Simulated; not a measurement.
## W(110) + 1 layer Ta(110) / 4.0 Å vacuum / W(110): current against voltage

Aim: the current through W(110) + 1 layer Ta(110) / 4.0 Å vacuum / W(110) against voltage, with the density solved under bias.

Main program and level: unnamed code; plane-wave DFT, PBE, PAW files; density and current solved under bias between two reservoirs (Landauer), atoms on ideal sites.

### Step 1. The structure

The cell holds 23 atoms: 22 W and 1 Ta. Cell: a = 2.741 Å, b = 2.741 Å, c = 65.147 Å, α = 90.0°, β = 90.0°, γ = 109.5°. It derives from W and Ta. Regions: left lead, 12 atoms (11 W and 1 Ta); right lead, 11 atoms (11 W). Vacuum lies along c.

### Step 2. Under bias

The density is solved on a 7×7 mesh with one point along the slab's normal, since vacuum closes the cell; the transmission takes a finer 16×16 mesh, because tunnelling weighs small parts of the zone. The current is taken at 300 K, and the energy step of 0.036 eV resolves that Fermi function; the density is filled with the wider smearing of 0.1 eV, which the coarser mesh needs. The outer part of each lead acts as a reservoir. Both signs of the bias are run because the two electrodes differ.

input.yaml reads:

```yaml
crystal:
  lattice:
    - [1.5824, -2.2378515411, 0.0]
    - [1.5824, 2.2378515411, 0.0]
    - [0.0, 0.0, 65.1474514739]
  atoms:
    - { symbol: W, position: [0.0, 0.0, 0.1074485623] }
    - { symbol: W, position: [0.5, 0.5, 0.1417991239] }
    - { symbol: W, position: [0.0, 0.0, 0.1761496854] }
    - { symbol: W, position: [0.5, 0.5, 0.2105002469] }
    - { symbol: W, position: [0.0, 0.0, 0.2448508085] }
    - { symbol: W, position: [0.5, 0.5, 0.27920137] }
    - { symbol: W, position: [0.0, 0.0, 0.3135519316] }
    - { symbol: W, position: [0.5, 0.5, 0.3479024931] }
    - { symbol: W, position: [0.0, 0.0, 0.3822530547] }
    - { symbol: W, position: [0.5, 0.5, 0.4166036162] }
    - { symbol: W, position: [0.0, 0.0, 0.4509541777] }
    - { symbol: Ta, position: [0.5, 0.5, 0.4876466438] }
    - { symbol: W, position: [0.5, 0.5, 0.5490458223] }
    - { symbol: W, position: [0.0, 0.0, 0.5833963838] }
    - { symbol: W, position: [0.5, 0.5, 0.6177469453] }
    - { symbol: W, position: [0.0, 0.0, 0.6520975069] }
    - { symbol: W, position: [0.5, 0.5, 0.6864480684] }
    - { symbol: W, position: [0.0, 0.0, 0.72079863] }
    - { symbol: W, position: [0.5, 0.5, 0.7551491915] }
    - { symbol: W, position: [0.0, 0.0, 0.7894997531] }
    - { symbol: W, position: [0.5, 0.5, 0.8238503146] }
    - { symbol: W, position: [0.0, 0.0, 0.8582008761] }
    - { symbol: W, position: [0.5, 0.5, 0.8925514377] }
kpoints:
  mp_grid: { grid: [7, 7, 1] }
hamiltonian:
  xc: pbe
scf:
  occupations: { method: fermi_dirac, width: 0.1 }
  max_iter: 80
output:
  current_voltage:
    leads: [[4, 6], [16, 18]]
    bias: [0.5, -0.5, 1.0, -1.0]
    kmesh: [16, 16]
    de: 0.036
    electrode_ends: [11, 12]
  write_potential: true
  write_density: true
  volumetric_format: npy
  elf: true
```

Command:

```
$ dft run input.yaml --threads 4 --pin off --max-ram 15360MiB --backend cpu --events-out ev --progress --plain --runs-dir out
```

Numbers of over 12 decimals in the logs are rounded to 6 here.

Output:

```text
Engine: dft, aarch64-unknown-linux-gnu
Pseudopotentials: kind: paw
Pseudopotential: W, paw, valence charge 14, recommended cutoff 420 eV (normal), W.paw
Pseudopotential: Ta, paw, valence charge 13, recommended cutoff 420 eV (normal), Ta.paw
Functional definition: PBE
  parameter kappa = 0.804
  parameter beta = 0.066725
  exchange = pbe_x(kappa = kappa, mu = beta*pi^2/3)
  correlation = pbe_c(beta = beta)
Crystal: 23 atoms, lattice volume = 461.397 Å³
Basis set: ecut = 420 eV, 9159 PW (Γ)
Bands: 193, of which v1, the nominal top of the filled ones, is band 161 counted from 1 (160 counted from 0)
Symmetry: 4 space group operations
Space group: Cmm2 (ITA 35), of the structure as read, at distance tolerance 7.7e-5 Å
k-points: 16 of 49
Non-local potential: W, projectors of the file, l = 0: 3, l = 1: 2, l = 2: 2, l = 3: 1
Non-local potential: Ta, projectors of the file, l = 0: 3, l = 1: 2, l = 2: 2, l = 3: 1
PAW form: soft (Blöchl's): semilocal exchange-correlation on the pseudo side does not see the compensation charge
PAW one-centre angular grid: W, 590 points (default); XC on 64 Gauss nodes
PAW one-centre angular grid: Ta, 590 points (default); XC on 64 Gauss nodes
Initial density: superposition of atomic densities (neutral atoms: chi_scale 0, normalization atom), corrected by the library's trained network
Initial wavefunctions: pseudopotential atomic-orbital guess
Functional: x = pbe(κ = 0.804, μ = 0.219515), c = pbe(β = 0.066725)
SCF iter   1: F=—  HF=-238393.244271 eV  |F-HF|=—  |Δ(HF+E_count)|=         —  Δρ=7.83e-3  dr2=2.01e1  ethr=1.77e-3  ⟨swp⟩=7.7  Hψ=12922  notcnv=0
preconditioner: auto → LDOS  [metal: Δε(μ)=0.010 eV  Ē_g=5.006 eV  σ=0.100 eV  W_gap=0.03  n_scr=120 (ndim 8)  ℏωp=20.2 eV  f_vac=0.162  D(μ)=14.38/eV (n_scr^D=48)  β→1.0]
SCF iter   2: F=—  HF=-238393.075527 eV  |F-HF|=—  |Δ(HF+E_count)|=   1.69e-1  Δρ=1.93e-3  dr2=1.01e-1  ethr=1.77e-3  ⟨swp⟩=1.2  Hψ=3567  notcnv=0  defer=1
SCF iter   3: F=—  HF=-238393.062295 eV  |F-HF|=—  |Δ(HF+E_count)|=   1.32e-2  Δρ=5.46e-4  dr2=5.95e-3  ethr=3.13e-5  ⟨swp⟩=2.1  Hψ=4299  notcnv=0  defer=10
SCF iter   4: F=—  HF=-238393.061779 eV  |F-HF|=—  |Δ(HF+E_count)|=   5.16e-4  Δρ=1.36e-4  dr2=2.65e-4  ethr=1.85e-6  ⟨swp⟩=2.6  Hψ=4664  notcnv=0  defer=10
SCF iter   5: F=—  HF=-238393.061750 eV  |F-HF|=—  |Δ(HF+E_count)|=   2.94e-5  Δρ=4.16e-5  dr2=1.38e-5  ethr=8.25e-8  ⟨swp⟩=3.0  Hψ=5699  notcnv=0  defer=10
SCF iter   6: F=—  HF=-238393.062091 eV  |F-HF|=—  |Δ(HF+E_count)|=   3.41e-4  Δρ=1.30e-5  dr2=1.31e-6  ethr=4.31e-9  ⟨swp⟩=2.6  Hψ=4734  notcnv=0  defer=8
SCF iter   7: F=—  HF=-238393.062091 eV  |F-HF|=—  |Δ(HF+E_count)|=   5.22e-7  Δρ=4.15e-6  dr2=1.29e-7  ethr=4.09e-10  ⟨swp⟩=3.3  Hψ=5824  notcnv=0  defer=8
SCF iter   8: F=-238393.062092 eV  HF=-238393.062092 eV  |F-HF|=7.63e-9  |Δ(HF+E_count)|=   5.71e-8  Δρ=1.17e-6  dr2=1.56e-8  ethr=3.12e-11  ⟨swp⟩=11.9  Hψ=8984  notcnv=0
SCF 1 converged in 8 iterations: F = -238393.062092 eV  dr2 = 1.56e-8
  greatest PAW one-centre occupation: 1.000 electrons in one spin orbital (limit 2), on the W atom at site 0 (counted from 0), in its partial waves of l = 0
bias +0 V, iteration  1: dr2 1.62e-2 eV, mean Fermi level 16.9201 eV
bias +0 V, iteration  2: dr2 5.48e-4 eV, mean Fermi level 16.9221 eV
bias +0 V, iteration  3: dr2 1.55e-4 eV, mean Fermi level 16.9222 eV
bias +0 V, iteration  4: dr2 2.95e-6 eV, mean Fermi level 16.9224 eV
bias +0 V, iteration  5: dr2 2.86e-7 eV, mean Fermi level 16.9225 eV
bias +0 V, iteration  6: dr2 2.50e-8 eV, mean Fermi level 16.9225 eV
bias +0.5 V, iteration  1: dr2 2.34e2 eV, mean Fermi level 16.8995 eV
bias +0.5 V, iteration  2: dr2 2.61e1 eV, mean Fermi level 16.9154 eV
bias +0.5 V, iteration  3: dr2 1.01e0 eV, mean Fermi level 16.9163 eV
bias +0.5 V, iteration  4: dr2 8.04e-3 eV, mean Fermi level 16.9161 eV
bias +0.5 V, iteration  5: dr2 3.24e-4 eV, mean Fermi level 16.9157 eV
bias +0.5 V, iteration  6: dr2 5.97e-5 eV, mean Fermi level 16.9157 eV
bias +0.5 V, iteration  7: dr2 4.89e-6 eV, mean Fermi level 16.9157 eV
bias +0.5 V, iteration  8: dr2 1.27e-6 eV, mean Fermi level 16.9157 eV
bias +0.5 V, iteration  9: dr2 4.56e-8 eV, mean Fermi level 16.9157 eV
bias -0.5 V, iteration  1: dr2 1.41e-1 eV, mean Fermi level 16.9310 eV
bias -0.5 V, iteration  2: dr2 1.03e-2 eV, mean Fermi level 16.9305 eV
bias -0.5 V, iteration  3: dr2 8.78e-5 eV, mean Fermi level 16.9301 eV
bias -0.5 V, iteration  4: dr2 1.52e-5 eV, mean Fermi level 16.9300 eV
bias -0.5 V, iteration  5: dr2 9.16e-7 eV, mean Fermi level 16.9300 eV
bias -0.5 V, iteration  6: dr2 1.20e-7 eV, mean Fermi level 16.9300 eV
bias -0.5 V, iteration  7: dr2 1.50e-8 eV, mean Fermi level 16.9300 eV
bias +1 V, iteration  1: dr2 8.00e-1 eV, mean Fermi level 16.9110 eV
bias +1 V, iteration  2: dr2 6.09e-2 eV, mean Fermi level 16.9066 eV
bias +1 V, iteration  3: dr2 3.42e-3 eV, mean Fermi level 16.9058 eV
bias +1 V, iteration  4: dr2 2.67e-4 eV, mean Fermi level 16.9055 eV
bias +1 V, iteration  5: dr2 1.57e-5 eV, mean Fermi level 16.9054 eV
bias +1 V, iteration  6: dr2 1.31e-6 eV, mean Fermi level 16.9054 eV
bias +1 V, iteration  7: dr2 9.66e-8 eV, mean Fermi level 16.9053 eV
bias -1 V, iteration  1: dr2 1.16e0 eV, mean Fermi level 16.9425 eV
bias -1 V, iteration  2: dr2 9.85e-2 eV, mean Fermi level 16.9392 eV
bias -1 V, iteration  3: dr2 3.54e-3 eV, mean Fermi level 16.9380 eV
bias -1 V, iteration  4: dr2 3.47e-4 eV, mean Fermi level 16.9377 eV
bias -1 V, iteration  5: dr2 6.75e-5 eV, mean Fermi level 16.9377 eV
bias -1 V, iteration  6: dr2 4.80e-6 eV, mean Fermi level 16.9376 eV
bias -1 V, iteration  7: dr2 6.55e-7 eV, mean Fermi level 16.9376 eV
bias -1 V, iteration  8: dr2 3.93e-8 eV, mean Fermi level 16.9376 eV
transmission: 338 of 3358 steps passed
transmission: 672 of 3358 steps passed
[...]
transmission: 3358 of 3358 steps passed
WARN: The output density's exchange-correlation potential varies sharply where the density is thin. Do not read a vacuum level from v_tot or v_xc, or from such a field of the output density. On a cell that repeats whose density bears no net charge and no dipole along the vacuum's axis use v_es (v_loc + v_h of the components); under efield.dipole_correction with no amplitude use v_es + v_field, which holds any externa [...]
SCF converged after 8 iterations
Free energy (F): -238393.062092 eV
Harris-Foulkes:  -238393.062092 eV  (|F-HF|=7.63e-9)
Internal energy: -238392.576620 eV  (E = F + TS)
E sigma→0 (E₀):  -238392.819356 eV
Entropy (-TS):   -0.485471 eV (-21.107 meV/atom)
Fermi energy:    16.920174 eV
--- Per-component energies (eV) ---
  E_band       = -3670.191162
  E_kinetic    = 10258.769565
  E_local      = -414278.261510  (includes V_loc(G=0)·N_el)
  E_nonlocal   = 27.556219
  E_hartree    = 204317.079895
  E_xc         = -6086.033315
  E_vxc        = -5450.660162  (∫ρ·V_xc dr)
  E_paw        = -196770.997966  (= ΣΔE_a)
  E_vpaw       = -2861.727670  (= ΣTr[D̂ρ^β])
  E_aug_tail   = -0.001126  (compensation charges beyond the density's cutoff)
  E_ewald      = 164139.311618
  E_smearing   = -0.485471  (= −TS)
  E_closure    = 0.000000  (closes the sum)
  Σ components = -238393.062092   (vs F -238393.062092, Δ=0.00e0)
--- Band table (eV; the first three rows and the last of 16) ---
  k-point 0: bands = [... 157 lower, 15.9848, 15.9849, 15.9939, 16.3716, 16.4039, 16.4345, 16.5793, 16.9653, ... 28 higher]
  k-point 1: bands = [... 157 lower, 16.0513, 16.1622, 16.1906, 16.2060, 16.4254, 16.4596, 16.4923, 16.6374, ... 28 higher]
  k-point 2: bands = [... 157 lower, 15.5940, 15.5943, 15.6554, 16.4328, 17.7228, 18.0505, 18.0510, 18.1520, ... 28 higher]
  k-point 15: bands = [... 157 lower, 17.6862, 17.7614, 17.8277, 17.8450, 18.0200, 18.1761, 18.2508, 18.2652, ... 28 higher]
--- Current–voltage curve ---
  leads      : [4, 6] from 7.00 to 29.38 and [16, 18] from 35.77 to 58.15 Å, reservoirs outside 21.24 and 43.91
  electrodes : end at 31.77 and 35.77 Å
  density    : 359 bands, filled at a thermal energy of 1.000e-1 eV; current at 300 K
  bias (V)   current (A)   every other point   every other energy   edges, levels   drop (V)   electrons moved   misfit (meV)   iterations
        +0      0.0000e0            0.0000e0             0.0000e0        0.0000e0     +0.000            0.00e0           26.4   6
      +0.5     3.1693e-6           2.4353e-6            3.1701e-6       1.6868e-8     +0.434           2.23e-3           44.2   9
      -0.5    -3.4365e-6          -3.2964e-6           -3.4395e-6       1.6536e-8     -0.441          -1.33e-3           64.5   7
        +1     5.6767e-6           4.5881e-6            5.6697e-6       3.4792e-8     +0.887           2.67e-3          102.2   7
        -1    -6.7266e-6          -6.7183e-6           -6.7376e-6       6.7719e-8     -0.891          -2.49e-3          129.4   8
  At 0 V the conductance is 8.3828e-6 S, 1.1836e14 S/m².
```

Elapsed: 28 min, on 4 threads of Arm Neoverse V1, shared host; peak memory 5.2 GiB; 1.6 h of CPU time.

The column dr2 measures how far the density is from self-consistency, as an energy; F and HF (Harris–Foulkes) agree once it is small.

Numbers from this step:

| Item | Value |
| --- | --- |
| free energy | -238393.0621 eV |
| energy at zero smearing | -238392.8194 eV |
| Fermi energy | 16.92 eV |
| conductance at 0 V | 1.18e14 S/m² |
| conductance at 0 V per cell | 0.1082 G₀ |
| current at 0.5 V | 3.17e-6 A |
| voltage drop at 0.5 V | 0.4344 V |
| current at -0.5 V | -3.44e-6 A |
| voltage drop at -0.5 V | -0.4410 V |
| current at 1 V | 5.68e-6 A |
| voltage drop at 1 V | 0.8871 V |
| current at -1 V | -6.73e-6 A |
| voltage drop at -1 V | -0.8912 V |
| cell area | 7.082 Å² |
| I/V at the lowest positive bias, per cell | 0.08181 G₀ |

Cell area 7.082 Å². Table of current through one cell, I by bias:

| bias (V) | current through one cell, I (μA) |
| --- | --- |
| -1.000 | -6.73 |
| -0.500 | -3.44 |
| 0.000 | 0 |
| 0.500 | 3.17 |
| 1.000 | 5.68 |

Curves for up to five of the biases; the window between the two Fermi levels is ±V/2. Transmission per spin, zone mean against energy, zero at the mean Fermi level; read off at these points:

| energy (eV) | 0 V | 0.5 V | -0.5 V | 1 V | -1 V |
| --- | --- | --- | --- | --- | --- |
| -0.792 | - | - | - | 0.0579 | 0.140 |
| -0.720 | - | - | - | 0.0600 | 0.0969 |
| -0.648 | - | - | - | 0.0792 | 0.0981 |
| -0.612 | - | - | - | 0.0791 | 0.0979 |
| -0.540 | - | 0.0851 | 0.0822 | 0.0601 | 0.0855 |
| -0.468 | - | 0.0641 | 0.0855 | 0.0581 | 0.0926 |
| -0.396 | - | 0.0762 | 0.0860 | 0.0650 | 0.0723 |
| -0.360 | - | 0.0791 | 0.0826 | 0.0630 | 0.0754 |
| -0.288 | 0.0801 | 0.0830 | 0.0779 | 0.0663 | 0.0663 |
| -0.216 | 0.0753 | 0.0797 | 0.0824 | 0.0913 | 0.0745 |
| -0.144 | 0.0856 | 0.0823 | 0.0815 | 0.0904 | 0.0824 |
| -0.108 | 0.0954 | 0.0753 | 0.0846 | 0.0698 | 0.0826 |
| -0.036 | 0.100 | 0.0772 | 0.0809 | 0.0597 | 0.0669 |
| 0.000 | 0.109 | 0.0820 | 0.0830 | 0.0556 | 0.0687 |
| 0.036 | 0.115 | 0.0779 | 0.0885 | 0.0602 | 0.0719 |
| 0.108 | 0.130 | 0.0793 | 0.0900 | 0.0618 | 0.0842 |
| 0.144 | 0.132 | 0.0837 | 0.0916 | 0.0663 | 0.0849 |
| 0.216 | 0.144 | 0.0873 | 0.108 | 0.0687 | 0.0899 |
| 0.288 | 0.155 | 0.0978 | 0.124 | 0.0757 | 0.106 |
| 0.360 | - | 0.137 | 0.155 | 0.0845 | 0.101 |
| 0.396 | - | 0.146 | 0.171 | 0.0844 | 0.102 |
| 0.468 | - | 0.154 | 0.174 | 0.0937 | 0.141 |
| 0.540 | - | 0.187 | 0.205 | 0.113 | 0.162 |
| 0.612 | - | - | - | 0.135 | 0.202 |
| 0.648 | - | - | - | 0.142 | 0.217 |
| 0.720 | - | - | - | 0.176 | 0.257 |
| 0.792 | - | - | - | 0.187 | 0.270 |

Open channels of the leads at 0 V, zone mean against energy, zero at the Fermi level:

| energy (eV) | channels left | channels right |
| --- | --- | --- |
| -0.288 | 0.672 | 0.672 |
| -0.252 | 0.672 | 0.672 |
| -0.216 | 0.672 | 0.672 |
| -0.180 | 0.688 | 0.688 |
| -0.144 | 0.688 | 0.703 |
| -0.108 | 0.703 | 0.719 |
| -0.072 | 0.711 | 0.727 |
| -0.036 | 0.820 | 0.820 |
| 0.000 | 0.859 | 0.859 |
| 0.036 | 0.891 | 0.891 |
| 0.072 | 0.859 | 0.891 |
| 0.108 | 0.961 | 0.961 |
| 0.144 | 0.961 | 0.992 |
| 0.180 | 1.02 | 1.02 |
| 0.216 | 1.04 | 1.10 |
| 0.252 | 1.11 | 1.11 |
| 0.288 | 1.12 | 1.13 |

Hartree potential energy less that at 0 V, planar mean against z:

| z (Å) | 0.5 V (eV) | -0.5 V (eV) | 1 V (eV) | -1 V (eV) |
| --- | --- | --- | --- | --- |
| 0.0 | -0.00752 | 0.00987 | -0.0168 | 0.0189 |
| 2.5 | 0.116 | -0.113 | 0.230 | -0.228 |
| 5.0 | 0.228 | -0.226 | 0.453 | -0.453 |
| 7.5 | 0.242 | -0.241 | 0.481 | -0.483 |
| 10.0 | 0.242 | -0.242 | 0.481 | -0.483 |
| 12.5 | 0.238 | -0.238 | 0.474 | -0.477 |
| 15.0 | 0.234 | -0.234 | 0.467 | -0.467 |
| 17.5 | 0.228 | -0.225 | 0.458 | -0.454 |
| 20.0 | 0.224 | -0.220 | 0.449 | -0.443 |
| 22.5 | 0.215 | -0.216 | 0.444 | -0.431 |
| 25.0 | 0.206 | -0.205 | 0.425 | -0.402 |
| 27.5 | 0.175 | -0.172 | 0.367 | -0.328 |
| 30.0 | 0.139 | -0.146 | 0.279 | -0.283 |
| 32.5 | 0.0685 | -0.0716 | 0.122 | -0.141 |
| 35.0 | -0.120 | 0.0631 | -0.213 | 0.0651 |
| 37.5 | -0.169 | 0.160 | -0.324 | 0.312 |
| 40.0 | -0.192 | 0.213 | -0.376 | 0.441 |
| 42.5 | -0.215 | 0.222 | -0.442 | 0.455 |
| 45.0 | -0.221 | 0.235 | -0.457 | 0.475 |
| 47.5 | -0.234 | 0.241 | -0.480 | 0.484 |
| 50.0 | -0.247 | 0.247 | -0.499 | 0.496 |
| 52.5 | -0.254 | 0.255 | -0.512 | 0.511 |
| 55.0 | -0.257 | 0.258 | -0.516 | 0.517 |
| 57.5 | -0.256 | 0.258 | -0.515 | 0.516 |
| 60.0 | -0.246 | 0.249 | -0.494 | 0.499 |
| 62.5 | -0.138 | 0.141 | -0.277 | 0.281 |
| 65.0 | -0.0148 | 0.0171 | -0.0313 | 0.0335 |

Valence density in the ca plane at fractional y = 0.500, with atoms of W and Ta within 0.2 Å of it. It is the smooth field of the valence electrons, not physical close to the nuclei.

Ten even steps from '0' (0.1 e/Å³) to '9' (5.1 e/Å³), each cell a mean:
```
11000000000001000000000001000000000010000000
44200000000134200000000024310000000243100000
99510000001489610000000158730000002698300000
99720000001698830000000277851000003989510000
99610000001599720000000268841000002899410000
66310000000256310000000136520000001465200000
11100000000011100000000011100000000121000000
00000000000000000000000000000000000000000000
```
Columns run along c (16.0 Å, from fractional 0.35 to 0.59 of the cell), rows up along a (2.7 Å). Atoms in or near the plane, at fractional coordinates: W at (0.35, 0.50), W at (0.42, 0.50), Ta at (0.49, 0.50), W at (0.55, 0.50).

[end of part 1 of 2]

[Logs are printed without paths, hosts, clocks, repeated set-up lines and the standing remarks that a program may print on its own settings, such as how far it seeks lower states.]

[Hosts, paths, dates, database ids (printed as entryN), source tags and the programs' standing remarks are cut or masked in the printed files.]
